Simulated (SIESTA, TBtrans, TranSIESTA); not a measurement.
# Transport through C2 chain between two Fe chains, part 4 of 5

How much does the conductance of C2 chain between two Fe chains change when one lead's moments are turned? The current runs along the third cell vector; the first and last atoms are layers of the leads.

SIESTA 5.4.2, TranSIESTA 5.4.2 and TBtrans 5.4.2; LDA, numerical atomic orbitals (DZP), PseudoDojo norm-conserving files converted to PSML; Green functions with half-infinite leads (the session's first sound run).

So far, conductance (G₀): step 4 (transmission at zero bias, case parallel) 1.10.

### Step 6. Transmission and current under bias, case parallel

This step: LDA, numerical atomic orbitals (DZP), PseudoDojo norm-conserving files converted to PSML; open system by non-equilibrium Green functions (TBtrans 5.4.2).

The transmission is formed anew from the Hamiltonian under bias, and the current is its integral weighted by the difference of the leads' Fermi functions.

TBT.fdf reads:

```
TS.Voltage 0.2 eV
%block TBT.k
  1 0 0 0.0
  0 1 0 0.0
  0 0 1 0.0
%endblock TBT.k
%block TBT.Contour.line
  from -2.0125 eV to 2.0125 eV
  delta 0.025 eV
  method mid-rule
%endblock TBT.Contour.line
TBT.T.Bulk true
TBT.DOS.Gf true
TBT.T.Eig 3
TBT.Elecs.Eta 0.0001 eV
TBT.DOS.A true
TBT.Current.Orb true
%include DEV.fdf
```

Started as:

```bash
OMP_NUM_THREADS=1 mpirun -n 4 tbtrans TBT.fdf > parallel.tbt0.2.out
```

The program printed:

```text
[set-up: chosen lines alone; mixer, timer, moment and ruler lines and repeats of a warning are left out throughout]
                           *  WELCOME TO TBtrans  *
reinit: Reading from file TBT.fdf
reinit: System Label: DEV
tbt: Number of transport k-points = 1
tbt: Electronic temperature (reference)             =  300.0000 K
tbt: Voltage                                        =    0.2000 Volts
tbt:           >> Electrodes <<
tbt: >> Left
tbt:   Chemical shift                               =    0.100000 eV
tbt:   Electronic temperature                       =  300.000000 K
tbt:   Electrode self-energy imaginary Eta          =  0.1000E-03 eV
tbt: >> Right
tbt:   Chemical shift                               =   -0.100000 eV
tbt:   Electronic temperature                       =  300.000000 K
tbt:   Electrode self-energy imaginary Eta          =  0.1000E-03 eV
ts:              >> TBtrans contour <<
 Left principal cell is perfect!
 Right principal cell is perfect!
Region (6): [A]-device
  [ 5 -- 10 ]
  [ 1 -- 4 ]
  [ 5 -- 7 ]
  [ 11 -- 14 ]
  [ 8 -- 10 ]
Region (3): [TRI] device region
tbt: [memory] sum of electrode and sparse: 1.009 MB
tbt: Estimated file size of DEV.TBT_UP.nc: 4.666 MB
[...]
Currents (ensure entire Fermi function window):
Left -> Right, V [V] / I [A]: 0.200000     V / 0.786227E-06 A
Left -> Right, V [V] / P [W]: 0.200000     V / -.819087E-07 W
[...]
tbt: Estimated file size of DEV.TBT_DN.nc: 4.666 MB
[...]
Currents (ensure entire Fermi function window):
Left -> Right, V [V] / I [A]: 0.200000     V / 0.162849E-04 A
Left -> Right, V [V] / P [W]: 0.200000     V / -.163053E-05 W
```

Run time: 7.8 s. Hardware: 4 MPI ranks of Arm Neoverse N1, shared host; peak memory 0.19 GiB.

This step gave:

```yaml
transmission_of_spin_up: 0.1011
transmission_of_spin_down: 2.103
current: 1.71e-5 A, both spins
```

Each spin; bias 0.2 V. Table of transmission by energy, zero at the mean Fermi level:

```tsv
energy (eV)	up	down
-2.000	1.54	0.0396
-1.800	1.50	0.0367
-1.600	1.42	0.0331
-1.400	1.28	0.0287
-1.200	0.617	0.0230
-1.000	0.479	0.0227
-0.800	0.277	1.87
-0.600	0.191	2.02
-0.400	0.146	2.07
-0.200	0.119	2.10
0.000	0.101	2.10
0.200	0.0880	2.08
0.400	0.0778	2.04
0.600	0.0694	1.98
0.800	0.0623	1.89
1.000	0.0560	1.78
1.200	0.0504	1.64
1.400	0.486	1.47
1.600	0.749	0.0922
1.800	0.975	0.0741
2.000	1.18	1.32
```

The current is 17.1 μA for both spins, so I/V is 1.10 G0. TBtrans prints each spin apart. By hand: Landauer's sum over the window from -0.1 to 0.1 eV: T (mean of the spins) at five even points is 1.11, 1.11, 1.10, 1.10, 1.09, Simpson's rule gives a mean of 1.10, and I ≈ 77.48 µS × 1.10 × 0.2 V = 17.1 μA, with sharp Fermi edges.

### Step 7. The second electrode, moments turned, case antiparallel

This step: LDA, numerical atomic orbitals (DZP), PseudoDojo norm-conserving files converted to PSML; periodic bulk run (SIESTA 5.4.2).

System of this step: principal layer of the right lead, moments turned. The cell holds 4 atoms: 4 Fe. Cell: a = 9.000 Å, b = 9.000 Å, c = 9.040 Å, α = 90.0°, β = 90.0°, γ = 90.0°. Vacuum lies along a and b. The structure's axis is c.

With opposed moments the two leads differ, so the upper one needs an electrode run of its own, started with the moments turned.

ELECR.fdf reads:

```
SystemLabel ELECR
NumberOfAtoms 4
NumberOfSpecies 2
%block ChemicalSpeciesLabel
  1 26 Fe
  2 6 C
%endblock ChemicalSpeciesLabel
LatticeConstant 1.0 Ang
%block LatticeVectors
  9.000000 0.000000 0.000000
  0.000000 9.000000 0.000000
  0.000000 0.000000 9.040000
%endblock LatticeVectors
AtomicCoordinatesFormat Ang
%block AtomicCoordinatesAndAtomicSpecies
  4.500000 4.500000 1.130000 1
  4.500000 4.500000 3.390000 1
  4.500000 4.500000 5.650000 1
  4.500000 4.500000 7.910000 1
%endblock AtomicCoordinatesAndAtomicSpecies
%block DM.InitSpin
  1 -3.00
  2 -3.00
  3 -3.00
  4 -3.00
%endblock DM.InitSpin
XC.Functional LDA
XC.Authors PW92
PAO.BasisSize DZP
PAO.EnergyShift 0.01 Ry
PAO.SplitNorm 0.15
Mesh.Cutoff 300 Ry
ElectronicTemperature 300 K
Spin polarized
MaxSCFIterations 200
SCF.MustConverge true
SCF.DM.Tolerance 0.0001
SCF.H.Tolerance 0.001 eV
SCF.Mixer.Method Pulay
SCF.Mixer.Weight 0.05
SCF.Mixer.History 10
WriteMullikenPop 1
%block kgrid.MonkhorstPack
  1 0 0 0.0
  0 1 0 0.0
  0 0 34 0.0
%endblock kgrid.MonkhorstPack
Diag.ParallelOverK true
TS.HS.Save true
TS.DE.Save true
```

Started as:

```bash
OMP_NUM_THREADS=1 mpirun -n 4 siesta ELECR.fdf > antiparallel.lead2.out
```

The program printed:

```text
[set-up: chosen lines alone; mixer, timer, moment and ruler lines and repeats of a warning are left out throughout]
                           *  WELCOME TO SIESTA  *
reinit: Reading from file ELECR.fdf
reinit: System Label: ELECR
Semicore shell(s) with  8 electrons included in the valence for Fe
# WARNING: This information might be incomplete!
siesta: System type = chain
initatomlists: Number of atoms, orbitals, and projectors:      4    76    72
redata: Spin configuration                          = collinear
redata: Mesh Cutoff                                 =   300.0000 Ry
redata: Max. number of SCF Iter                     =      200
Total number of electrons:    64.000000
siesta: k-grid: Number of k-points = 18
Attempting to read DM from file... Failed...
InitMesh: MESH = 96 x 96 x 96 = 884736
InitMesh: Mesh cutoff (required, used) =   300.000   311.679 Ry
[...]
iscf     Eharris(eV)        E_KS(eV)     FreeEng(eV)     dDmax    Ef(eV) dHmax(eV)
   scf:    1   -13598.332437   -13602.562927   -13602.572657  0.717211 -2.164077  9.659198
   scf:    2   -13606.056658   -13604.387574   -13604.397193  0.060698 -2.374267  7.807418
   scf:    3   -13608.775780   -13607.558117   -13607.566408  0.210166 -3.201320  1.360026
   scf:    4   -13604.785384   -13606.700050   -13606.739753  0.127065 -3.798958  3.997074
   scf:    5   -13607.948503   -13607.705890   -13607.725625  0.134132 -3.146733  0.360430
   scf:    6   -13607.721621   -13607.715978   -13607.742572  0.021299 -3.118022  0.175629
   scf:    7   -13607.691328   -13607.709391   -13607.727223  0.026026 -3.097109  0.490281
   scf:    8   -13607.725200   -13607.720175   -13607.743468  0.015029 -3.126471  0.154180
   scf:    9   -13607.720113   -13607.720146   -13607.743248  0.000598 -3.126320  0.160904
   scf:   10   -13607.716700   -13607.719225   -13607.745333  0.010309 -3.147041  0.024815
mix: Pulay -- inversion failed, > SVD [rank/size] 6 / 9
   scf:   11   -13607.719184   -13607.719206   -13607.745345  0.000393 -3.145043  0.017525
   scf:   12   -13607.718840   -13607.719025   -13607.745315  0.000564 -3.146260  0.027533
   scf:   13   -13607.717797   -13607.718433   -13607.745135  0.001568 -3.150638  0.060119
   scf:   14   -13607.720338   -13607.719468   -13607.745361  0.003035 -3.142072  0.001947
   scf:   15   -13607.719565   -13607.719517   -13607.745361  0.000218 -3.140690  0.005688
   scf:   16   -13607.719486   -13607.719501   -13607.745361  0.000046 -3.140674  0.005137
   scf:   17   -13607.719415   -13607.719459   -13607.745363  0.000195 -3.141536  0.000470
   scf:   18   -13607.719433   -13607.719446   -13607.745363  0.000055 -3.141627  0.000548
SCF Convergence by DM+H criterion
max |DM_out - DM_in|         :     0.0000551658
max |H_out - H_in|      (eV) :     0.0005480173
SCF cycle converged after 18 iterations
[...]
siesta: E_KS(eV) =           -13607.7194
[...]
Max    0.000000    constrained
[...]
siesta: Final energy (eV):
siesta:  Band Struct. =   -2233.018829
siesta:       Kinetic =    6319.092970
siesta:       Hartree =   11193.252371
siesta:         Edftu =       0.000000
siesta:       Eso     =       0.000000
siesta:    Ext. field =       0.000000
siesta:         Exch. =   -1763.167402
siesta:         Corr. =    -145.103797
siesta:     Bulk bias =       0.000000
siesta:   Exch.-corr. =   -1908.271199
siesta:  Ion-electron =  -29013.246222
siesta:       Ion-ion =    -198.547367
siesta:       Ekinion =       0.000000
siesta: D3 dispersion =       0.000000
siesta:         Total =  -13607.719446
siesta:         Fermi =      -3.141627
[...]
WARNING: BASIS_ENTHALPY and BASIS_HARRIS_ENTHALPY files are deprecated. They will be removed in future releases.
[...]
Mulliken Atomic Populations:
Atom #   charge [q] valence [e]      Sz [e]  Species
     1    -0.000000   16.000000   -3.374942  Fe
     2    -0.000000   16.000000   -3.374942  Fe
     3     0.000000   16.000000   -3.374942  Fe
     4     0.000000   16.000000   -3.374942  Fe
-------------------------------------------
 Total    -0.000000              -13.499768
[...]
Job completed
Job completed
```

Wall time 6.5 s (4 MPI ranks); peak memory 0.74 GiB.

Numbers from this step:

| Property | Result |
| --- | --- |
| orbitals | 76 |

Mulliken moment by atom:

```tsv
atom	Mulliken moment (μB)
Fe1	-3.37
Fe2	-3.37
Fe3	-3.37
Fe4	-3.37
```

### Step 8. The junction at zero bias, case antiparallel

This step: LDA, numerical atomic orbitals (DZP), PseudoDojo norm-conserving files converted to PSML; open system by non-equilibrium Green functions (TranSIESTA 5.4.2).

System of this step: C2 chain between two Fe chains, antiparallel. The cell holds 14 atoms: 12 Fe and 2 C. Its edges and angles: a = 9.000 Å, b = 9.000 Å, c = 29.500 Å, α = 90.0°, β = 90.0°, γ = 90.0°. Regions: left electrode layer, 4 atoms (4 Fe); scattering region, 6 atoms (4 Fe and 2 C); right electrode layer, 4 atoms (4 Fe). Vacuum lies along a and b. The structure's axis is c.

Changed here: antiparallel.

DEV.fdf reads:

```
SystemLabel DEV
NumberOfAtoms 14
NumberOfSpecies 2
%block ChemicalSpeciesLabel
  1 26 Fe
  2 6 C
%endblock ChemicalSpeciesLabel
LatticeConstant 1.0 Ang
%block LatticeVectors
  9.000000 0.000000 0.000000
  0.000000 9.000000 0.000000
  0.000000 0.000000 29.500400
%endblock LatticeVectors
AtomicCoordinatesFormat Ang
%block AtomicCoordinatesAndAtomicSpecies
  4.500000 4.500000 1.130000 1
  4.500000 4.500000 3.390000 1
  4.500000 4.500000 5.650000 1
  4.500000 4.500000 7.910000 1
  4.500000 4.500000 10.170000 1
  4.500000 4.500000 12.430000 1
  4.500000 4.500000 14.135200 2
  4.500000 4.500000 15.365200 2
  4.500000 4.500000 17.070400 1
  4.500000 4.500000 19.330400 1
  4.500000 4.500000 21.590400 1
  4.500000 4.500000 23.850400 1
  4.500000 4.500000 26.110400 1
  4.500000 4.500000 28.370400 1
%endblock AtomicCoordinatesAndAtomicSpecies
%block DM.InitSpin
  1 3.00
  2 3.00
  3 3.00
  4 3.00
  5 3.00
  6 3.00
  9 -3.00
  10 -3.00
  11 -3.00
  12 -3.00
  13 -3.00
  14 -3.00
%endblock DM.InitSpin
XC.Functional LDA
XC.Authors PW92
PAO.BasisSize DZP
PAO.EnergyShift 0.01 Ry
PAO.SplitNorm 0.15
Mesh.Cutoff 300 Ry
ElectronicTemperature 300 K
Spin polarized
MaxSCFIterations 200
SCF.MustConverge true
SCF.DM.Tolerance 0.002
SCF.H.Tolerance 0.03 eV
TS.SCF.DM.Tolerance 0.0001
TS.SCF.H.Tolerance 2.205e-04 Ry
SCF.Mixer.Method Pulay
SCF.Mixer.Weight 0.05
SCF.Mixer.History 10
WriteMullikenPop 1
%block kgrid.MonkhorstPack
  1 0 0 0.0
  0 1 0 0.0
  0 0 6 0.0
%endblock kgrid.MonkhorstPack
%block TS.Elecs
  Left
  Right
%endblock TS.Elecs
%block TS.Elec.Left
  HS ELEC.TSHS
  DM-init bulk
  chemical-potential Left
  semi-inf-direction -A3
  electrode-position 1
  bulk true
  Eta 0.0001 eV
  Out-of-core true
  tbt.Out-of-core false
%endblock TS.Elec.Left
%block TS.Elec.Right
  HS ELECR.TSHS
  DM-init bulk
  chemical-potential Right
  semi-inf-direction +A3
  electrode-position end -1
  bulk true
  Eta 0.0001 eV
  Out-of-core true
  tbt.Out-of-core false
%endblock TS.Elec.Right
%block TS.ChemPots
  Left
  Right
%endblock TS.ChemPots
%block TS.ChemPot.Left
  mu V/2
  contour.eq
    begin
      C-Left
      T-Left
    end
%endblock TS.ChemPot.Left
%block TS.Contour.C-Left
  part circle
  from -110.0 eV + V/2 to -10 kT + V/2
  points 40
  method g-legendre
%endblock TS.Contour.C-Left
%block TS.Contour.T-Left
  part tail
  from prev to inf
  points 10
  method g-fermi
%endblock TS.Contour.T-Left
%block TS.ChemPot.Right
  mu -V/2
  contour.eq
    begin
      C-Right
      T-Right
    end
%endblock TS.ChemPot.Right
%block TS.Contour.C-Right
  part circle
  from -110.0 eV - V/2 to -10 kT - V/2
  points 40
  method g-legendre
%endblock TS.Contour.C-Right
%block TS.Contour.T-Right
  part tail
  from prev to inf
  points 10
  method g-fermi
%endblock TS.Contour.T-Right
TS.Elecs.Neglect.Principal true
TS.Contours.Eq.Pole 2.5 eV
%block TS.Contours.nEq
  neq
%endblock TS.Contours.nEq
%block TS.Contour.nEq.neq
  part line
  from -|V|/2 - 5 kT to |V|/2 + 5 kT
  delta 0.02 eV
  method mid-rule
%endblock TS.Contour.nEq.neq
SaveElectrostaticPotential true
DM.UseSaveDM true
SolutionMethod transiesta
TS.Voltage 0 eV
TS.SCF.dQ.Converge false
TS.Contours.nEq.Eta 0.005 eV
```

Started as:

```bash
OMP_NUM_THREADS=1 mpirun -n 4 siesta DEV.fdf > antiparallel.scf0.out
```

The program printed:

```text
[...]
initatomlists: Number of atoms, orbitals, and projectors:     14   254   232
siesta: k-grid: Number of k-points = 4
ts: Voltage                                         =    0.0000 Volts
Attempting to read DM, EDM from TSDE file... Failed...
Attempting to read DM from file... Failed...
InitMesh: MESH = 96 x 96 x 320 = 2949120
[...]
iscf     Eharris(eV)        E_KS(eV)     FreeEng(eV)     dDmax    Ef(eV) dHmax(eV)
[...]
ts-scf:   14   -52144.951288   -52144.951050   -52144.951050  0.000636 -3.187010  0.009397
[...]
ts-q:    71.536    63.415     0.550    63.415     0.550  0.497E-01  0.122E-03
ts-scf:   17   -52144.954110   -52144.953027   -52144.953027  0.000081 -3.187010  0.002693
[...]
SCF Convergence by DM+H criterion
max |DM_out - DM_in|         :     0.0000812663
max |H_out - H_in|      (eV) :     0.0026929804
     Q(TS) - Q(dev)          :     0.0497379678
SCF cycle converged after 17 iterations
Total charge                  [Q]  :    100.02493    100.02481    200.04974
Excess charge                [dQ]  :  4.97380E-02
siesta:         Total =  -41149.530476
siesta:         Fermi =      -3.187010
dhscf: Vacuum level (max, mean) =    1.143062    0.229760 eV
Job completed
```

Wall time 58 s (4 MPI ranks); peak memory 1.1 GiB.

Numbers from this step:

- orbitals: 254
- excess charge of the open region: 0.0497 e

Mulliken moment by atom:

```tsv
atom	Mulliken moment (μB)
Fe1	3.37
Fe2	3.37
Fe3	3.38
Fe4	3.39
Fe5	3.42
Fe6	3.21
C7	-0.16
C8	0.16
Fe9	-3.21
Fe10	-3.42
Fe11	-3.39
Fe12	-3.38
Fe13	-3.37
Fe14	-3.37
```

The open region is not held to a fixed charge; it ends 0.050 electron over neutrality, which can shift levels. The largest force on an atom between the electrode layers and over 3 Å from them is 3.8 eV/Å, so this geometry lies far from its minimum at this level.

### Step 9. Transmission at zero bias, case antiparallel

This step: LDA, numerical atomic orbitals (DZP), PseudoDojo norm-conserving files converted to PSML; open system by non-equilibrium Green functions (TBtrans 5.4.2).

TBT.fdf, as its differences from that of step 6:

```diff
@@ -1,2 +1,2 @@
-TS.Voltage 0.2 eV
+TS.Voltage 0 eV
 %block TBT.k
```

Started as:

```bash
OMP_NUM_THREADS=1 mpirun -n 4 tbtrans TBT.fdf > antiparallel.tbt0.out
```

The program printed:

```text
[set-up: chosen lines alone; mixer, timer, moment and ruler lines and repeats of a warning are left out throughout]
                           *  WELCOME TO TBtrans  *
reinit: Reading from file TBT.fdf
reinit: System Label: DEV
tbt: Number of transport k-points = 1
tbt: Electronic temperature (reference)             =  300.0000 K
tbt: No applied bias
tbt:           >> Electrodes <<
tbt: >> Left
tbt:   Chemical shift                               =    0.000000 eV
tbt:   Electronic temperature                       =  300.000000 K
[...]
Left principal cell is perfect!
 Right principal cell is perfect!
Region (6): [A]-device
  [ 5 -- 10 ]
  [ 1 -- 4 ]
  [ 5 -- 7 ]
  [ 11 -- 14 ]
  [ 8 -- 10 ]
Region (3): [TRI] device region
tbt: [memory] sum of electrode and sparse: 1.009 MB
tbt: Estimated file size of DEV.TBT_UP.nc: 4.666 MB
[...]
Currents (ensure entire Fermi function window):
Left -> Right, V [V] / I [A]:  0.00000     V /  0.00000     A
Left -> Right, V [V] / P [W]:  0.00000     V /  0.00000     W
[...]
tbt: Estimated file size of DEV.TBT_DN.nc: 4.666 MB
[...]
Currents (ensure entire Fermi function window):
Left -> Right, V [V] / I [A]:  0.00000     V /  0.00000     A
Left -> Right, V [V] / P [W]:  0.00000     V /  0.00000     W
```

Run time: 7.8 s. Hardware: 4 MPI ranks; peak memory 0.2 GiB.

Numbers from this step:

| Item | Value |
| --- | --- |
| transmission of spin up | 0.1169 |
| transmission of spin down | 0.1169 |
| conductance | 0.1169 G₀ |
| thermopower | 0.2928 μV/K |

Each spin. Table of transmission, up = down by energy, zero at the Fermi level:

```tsv
energy (eV)	transmission, up = down
-2.000	0.116
-1.900	0.121
-1.800	0.125
-1.700	0.127
-1.600	0.127
-1.500	0.126
-1.400	0.125
-1.300	0.125
-1.200	0.130
-1.100	0.121
-1.000	0.0808
-0.900	0.0904
-0.800	0.102
-0.700	0.107
-0.600	0.110
-0.500	0.113
-0.400	0.115
-0.300	0.116
-0.200	0.117
-0.100	0.117
0.000	0.117
0.100	0.116
0.200	0.115
0.300	0.114
0.400	0.112
0.500	0.111
0.600	0.109
0.700	0.106
0.800	0.104
0.900	0.100
1.000	0.0969
1.100	0.0930
1.200	0.523
1.300	0.673
1.400	0.764
1.500	0.826
1.600	0.860
1.700	0.0710
1.800	0.822
1.900	0.984
2.000	1.05
```

The conductance is 0.117 G0, 0.11 times that of the case parallel. The largest eigenchannels at the Fermi level pass 0.12 and 0.12.

[end of part 4 of 5]

[Logs are printed without paths, hosts, clocks, repeated set-up lines and the standing remarks that a program may print on its own settings, such as how far it seeks lower states.]

[Hosts, paths, dates, database ids (printed as entryN), source tags and the programs' standing remarks are cut or masked in the printed files.]

[The hand estimate by Mott's formula is printed only where it lies within 25 % of the full integral.]
